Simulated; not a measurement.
## Lattice dynamics of BPb2BrN2 (built on the sites of a database entry of Sr2BBrN2)

Task: relax BPb2BrN2 (built on the sites of a database entry of Sr2BBrN2), then find its harmonic phonons.

Method: DFT PBEsol, scalar-relativistic, plane waves, PAW.

Most raw output is cut from this account.

The structure was built from a prototype and need not be the compound's stable phase.

### 1. The structure

Symmetry: R-3m, No. 166, trigonal system. Conventional cell: a = 3.482 Å, b = 3.482 Å, c = 22.398 Å, α = 90.00°, β = 90.00°, γ = 120.00°. Nearest to Pb lie 3 N at 2.12 Å and 3 B at 2.71 Å and 3 Br at 2.78 Å. B has 2 N at 1.13 Å and 6 Pb at 2.71 Å nearest. Nearest to Br lie 6 Pb at 2.78 Å. Nearest to N lie 1 B at 1.13 Å and 3 Pb at 2.12 Å. Farther neighbours and most contacts between anions are not listed.

### 2. Rough relaxation

A rough relaxation comes first, because large forces or stress need no tight tolerances yet.

The input, input.yaml:

```yaml
crystal:
  lattice:
    - [1.74113, 1.00524, 7.46592]
    - [-1.74113, 1.00524, 7.46592]
    - [0.0, -2.01048, 7.46592]
  atoms:
    - { symbol: Pb, position: [0.247835, 0.247835, 0.247835] }
    - { symbol: Pb, position: [0.752165, 0.752165, 0.752165] }
    - { symbol: B, position: [0.5, 0.5, 0.5] }
    - { symbol: Br, position: [0.0, 0.0, 0.0] }
    - { symbol: "N", position: [0.449422, 0.449422, 0.449422] }
    - { symbol: "N", position: [0.550578, 0.550578, 0.550578] }
kpoints:
  mp_grid: { grid: [6, 6, 6] }
hamiltonian:
  xc: pbesol
scf:
  occupations: { method: gaussian, width: 0.1 }
output:
  forces: true
  stress: true
  eigenvalues: true
relax:
  adjacent_minimum: "off"
  f_tol: 0.05
  max_steps: 80
  cell: { stress_tol: 0.5 }
```

The run is started by

```bash
$ dft run input.yaml --threads 8 --pin off --max-ram 14336MiB --backend cpu --events-out ev --progress --plain --runs-dir out
```

It took 11 s on 8 threads of Arm Neoverse V2, shared host; peak memory 0.61 GiB; 70 s of CPU time.

The steps of the relaxation:

| step | energy less that of the first step (eV) | largest force component (eV/Å) | pressure (GPa) | volume (Å³) |
| --- | --- | --- | --- | --- |
| 1 | 0.0000 | 15.5184 | 97.19 | 78.40 |
| 2 | -5.8409 | 3.3904 | 49.78 | 88.73 |
| 3 | -8.3820 | 0.9284 | 24.53 | 99.56 |
| 4 | -9.4769 | 0.2371 | 9.89 | 109.29 |
| 5 | -9.7750 | 0.1335 | 2.00 | 116.54 |
| 6 | -9.7896 | 0.0755 | 0.19 | 118.70 |
| 7 | -9.7898 | 0.0194 | 0.01 | 118.96 |
| 8* | -10.2250 | 0.1429 | 3.65 | 118.96 |
| 9 | -10.3114 | 0.1114 | 0.82 | 123.63 |
| 10 | -10.3191 | 0.1667 | -0.32 | 126.10 |
| 11 | -10.3227 | 0.0028 | -0.07 | 125.20 |
| 12* | -10.3324 | 0.0091 | -0.05 | 125.20 |

Relaxation steps marked * repeat the geometry before them on a plane-wave basis chosen anew for their cell, so energy and pressure can jump there.

The run keeps the 12 symmetry operations that it works with, so distortions that break them were not tested.

| cell as run | before | after | change |
| --- | --- | --- | --- |
| a (Å) | 7.732 | 9.715 | +25.6 % |
| b (Å) | 7.732 | 9.715 | +25.6 % |
| c (Å) | 7.732 | 9.715 | +25.6 % |
| α (°) | 26.03 | 23.23 | -10.8 % |
| β (°) | 26.03 | 23.23 | -10.8 % |
| γ (°) | 26.03 | 23.23 | -10.8 % |
| volume (Å³/atom) | 13.07 | 20.87 | +59.7 % |

The atoms that moved most (Å, as changes of fractional coordinates times the final cell):

| atom | dx | dy | dz | length |
| --- | --- | --- | --- | --- |
| Pb2 | 0.000 | 0.000 | -0.090 | 0.090 |
| Pb1 | 0.000 | 0.000 | 0.090 | 0.090 |
| N6 | 0.000 | 0.000 | -0.085 | 0.085 |
| N5 | 0.000 | 0.000 | 0.085 | 0.085 |

Final coordinates:

```cif
data_structure
_symmetry_space_group_name_H-M 'P 1'
_symmetry_Int_Tables_number 1
_cell_length_a 9.7150
_cell_length_b 9.7150
_cell_length_c 9.7150
_cell_angle_alpha 23.227
_cell_angle_beta 23.227
_cell_angle_gamma 23.227
_cell_volume 125.20
loop_
_atom_site_label
_atom_site_type_symbol
_atom_site_fract_x
_atom_site_fract_y
_atom_site_fract_z
_atom_site_occupancy
Pb1 Pb 0.25102 0.25102 0.25102 1
Pb2 Pb 0.74898 0.74898 0.74898 1
B3 B 0.50000 0.50000 0.50000 1
Br4 Br 0.00000 0.00000 0.00000 1
N5 N 0.45244 0.45244 0.45244 1
N6 N 0.54756 0.54756 0.54756 1
```

Numbers from this step:

* pressure: -0.05399 GPa
* gap on the k-mesh: 1.373 eV
* volume per atom: 20.87 Å³
* direct gap on mesh: 2.054 eV

In this step the volume went from 13.07 to 20.87 Å³/atom.

### 3. Relaxation

Harmonic phonons are second derivatives at a point where the forces vanish, and they are wanted at zero stress, so atoms and cell are relaxed first.

The input, input.yaml:

```yaml
crystal:
  lattice:
    - [1.955740749, 1.1291474479, 9.4488734227]
    - [-1.955740749, 1.1291474479, 9.4488734227]
    - [0.0, -2.2582948958, 9.4488734227]
  atoms:
    - { symbol: Pb, position: [0.2510152483, 0.2510152483, 0.2510152483] }
    - { symbol: Pb, position: [0.7489847517, 0.7489847517, 0.7489847517] }
    - { symbol: B, position: [0.5, 0.5, 0.5] }
    - { symbol: Br, position: [0.0, 0.0, 0.0] }
    - { symbol: "N", position: [0.4524377196, 0.4524377196, 0.4524377196] }
    - { symbol: "N", position: [0.5475622804, 0.5475622804, 0.5475622804] }
kpoints:
  mp_grid: { grid: [9, 9, 9] }
hamiltonian:
  xc: pbesol
scf:
  occupations: { method: gaussian, width: 0.02 }
output:
  forces: true
  stress: true
  eigenvalues: true
  write_density: true
  write_potential: true
  elf: true
  volumetric_format: npy
relax:
  adjacent_minimum: "off"
  f_tol: 0.005
  max_steps: 80
  cell: { stress_tol: 0.05 }
```

Elapsed: 10 s, on 8 threads; peak memory 0.72 GiB; 77 s of CPU time.

Step by step:

| step | energy less that of the first step (eV) | largest force component (eV/Å) | pressure (GPa) | volume (Å³) |
| --- | --- | --- | --- | --- |
| 1 | 0.0000 | 0.0058 | -0.06 | 125.20 |
| 2 | -0.0006 | 0.0054 | 0.02 | 124.94 |
| 3 | -0.0005 | 0.0010 | -0.01 | 125.00 |
| 4* | -0.0003 | 0.0009 | -0.02 | 125.00 |

Relaxation steps marked * repeat the geometry before them on a plane-wave basis chosen anew for their cell, so energy and pressure can jump there.

Forces are held to the 12 operations that the run works with; a distortion that breaks them can't arise in this run.

| conventional cell, symmetrised | before | after | change |
| --- | --- | --- | --- |
| a (Å) | 3.911 | 3.903 | -0.2 % |
| b (Å) | 3.911 | 3.903 | -0.2 % |
| c (Å) | 28.347 | 28.429 | +0.3 % |
| volume (Å³/atom) | 20.87 | 20.83 | -0.2 % |

Final coordinates:

```xyz
6
Lattice="1.9514 1.1266 9.4763 -1.9514 1.1266 9.4763 0.0000 -2.2533 9.4763" Properties=species:S:1:pos:R:3 pbc="T T T"
Pb    0.0000    0.0000    7.1354
Pb    0.0000    0.0000   21.2935
B     0.0000    0.0000   14.2144
Br    0.0000    0.0000    0.0000
N     0.0000    0.0000   12.8663
N     0.0000    0.0000   15.5625
```

Numbers from this step:

* pressure: -0.01560 GPa
* gap on the k-mesh: 1.400 eV
* volume per atom: 20.83 Å³
* direct gap on mesh: 1.990 eV

Electrostatic potential energy in the ac plane of the cell as run, not the conventional one, at fractional y = 0.500, with atoms of B and N within 0.2 Å of it. With pseudopotentials it is smooth inside the atoms' cores, unlike the true potential.

Ten even steps from '0' (-46 eV) to '9' (11 eV), each cell a mean:
```
999998767899999999875468999
999999988889999999986435899
999999998889999999998643579
999999999999999999999864357
899999999999999999999987435
689999999988999999999999754
678999988886689999999999986
778899987676237999999999998
988899888545401599999999999
999899867621330049999999999
999999973451022004899999999
999999995013001300599999999
999999998400310142269999999
999999999830032026558999999
999999999984004424778998889
999999999999511565689999888
789999999999974478789999877
568999999999998778988999986
545799999999999989999999998
753478999999999999999999999
974346899999999989999999999
997534789999999988889999999
999854478999999998778999999
999986567999999998866789999
```
Columns run along a (9.7 Å; values clipped at the 3rd and 97th percentile), rows up along c (9.7 Å). Atoms in or near the plane, at fractional coordinates: B at (0.50, 0.50), N at (0.45, 0.45), N at (0.55, 0.55).

Valence density in the ac plane of the cell as run, not the conventional one, at fractional y = 0.500, with atoms of B and N within 0.2 Å of it. It is the smooth field of the valence electrons, not physical close to the nuclei.

Values in e/Å³, 13 rows by 16 columns, each cell a mean:
```
0.0 0.0 0.1 0.2 0.4 0.3 0.1 0.1 0.0 0.1 0.1 0.3 0.8 0.7 0.2 0.0
0.1 0.0 0.1 0.1 0.2 0.3 0.2 0.1 0.0 0.0 0.1 0.1 0.4 1.0 0.9 0.3
0.3 0.1 0.1 0.1 0.2 0.4 0.5 0.2 0.1 0.0 0.0 0.1 0.1 0.3 0.8 0.8
0.5 0.3 0.2 0.2 0.3 0.5 1.1 1.2 0.4 0.1 0.0 0.0 0.1 0.1 0.2 0.5
0.2 0.3 0.3 0.5 0.6 0.5 0.8 2.1 2.5 0.8 0.1 0.0 0.0 0.1 0.1 0.1
0.1 0.1 0.2 0.4 1.2 1.6 1.0 1.0 2.7 3.2 1.2 0.2 0.0 0.0 0.0 0.1
0.0 0.0 0.0 0.1 0.5 2.2 2.9 1.5 0.8 2.1 2.7 1.1 0.2 0.1 0.0 0.0
0.1 0.0 0.0 0.0 0.1 0.4 2.2 3.3 1.7 0.8 1.1 1.3 0.6 0.2 0.1 0.1
0.2 0.1 0.1 0.0 0.0 0.0 0.3 1.5 2.4 1.2 0.5 0.5 0.5 0.3 0.3 0.3
0.7 0.4 0.1 0.1 0.0 0.0 0.0 0.1 0.7 1.1 0.6 0.3 0.2 0.2 0.2 0.4
0.6 1.0 0.6 0.2 0.1 0.1 0.0 0.0 0.1 0.3 0.4 0.3 0.1 0.1 0.1 0.2
0.1 0.5 1.1 0.7 0.2 0.1 0.1 0.0 0.1 0.1 0.3 0.3 0.1 0.1 0.0 0.0
0.0 0.1 0.4 0.8 0.6 0.2 0.1 0.0 0.0 0.1 0.2 0.5 0.4 0.1 0.0 0.0
```
Columns run along a (9.7 Å), rows up along c (9.7 Å). Atoms in or near the plane, at fractional coordinates: B at (0.50, 0.50), N at (0.45, 0.45), N at (0.55, 0.55).

ELF in the ac plane of the cell as run, not the conventional one, at fractional y = 0.500, with atoms of B and N within 0.2 Å of it. It is the smooth field of the valence electrons, not physical close to the nuclei.

Ten even steps from '_' (0.02) to '@' (0.82), each cell a mean:
```
________..::--======::..__________..--==++====::..____
________....::::------::____________..--++++++==--..__
______....::----::::::::..________......--++++++==--..
........::--==++++==::::..________........--++++++==--
--....::----==**######==::..________........--==++++==
==::::--======++##%%@@@@##--..________..::....::==++++
==--::--++****++**%%@@@@@@%%++..________..::....::==++
====::::++######++**%%@@%%@@@@##::________........::--
------::--##%%@@%%++==%%@@**##@@%%--________......__..
..::::::::++@@@@@@@@==--%%@@++++@@%%--________________
____......::##@@@@@@@@==..##@@++++@@%%--______________
________....--%%@@####@@++..**@@****@@%%--____________
______________--%%@@++**@@**..++@@%%%%@@##::....______
________________==@@@@==++@@**::++@@@@@@@@++::::::..__
..________________==%%@@++**@@%%--++@@@@@@%%==::::--::
--..........________--%%@@%%%%@@%%++**%%%%%%**--::--==
==--::........________::##@@@@@@@@%%****####**==::--==
++++==::....::..________..++%%@@@@@@%%**++++++==::::==
==++++==::....::..________..--**%%%%##**++====--::::--
--==++++==--........________..::==******++--::::......
..--==++++==--........______..::::::--====--::....__..
__..--==++++==--....__________::::::::::::::....______
____..--==++++==--..__________..::------::::..________
______..::====++==--..__________..--======--::..______
```
Columns run along a (9.7 Å), rows up along c (9.7 Å). Atoms in or near the plane, at fractional coordinates: B at (0.50, 0.50), N at (0.45, 0.45), N at (0.55, 0.55).

In this step the volume went from 20.87 to 20.83 Å³/atom.

(Continued in part 2 of 2.)

[Logs are printed without paths, hosts, clocks, repeated set-up lines and the standing remarks that a program may print on its own settings, such as how far it seeks lower states.]

[Hosts, paths, dates, database ids (printed as entryN), source tags and the programs' standing remarks are cut or masked in the printed files.]
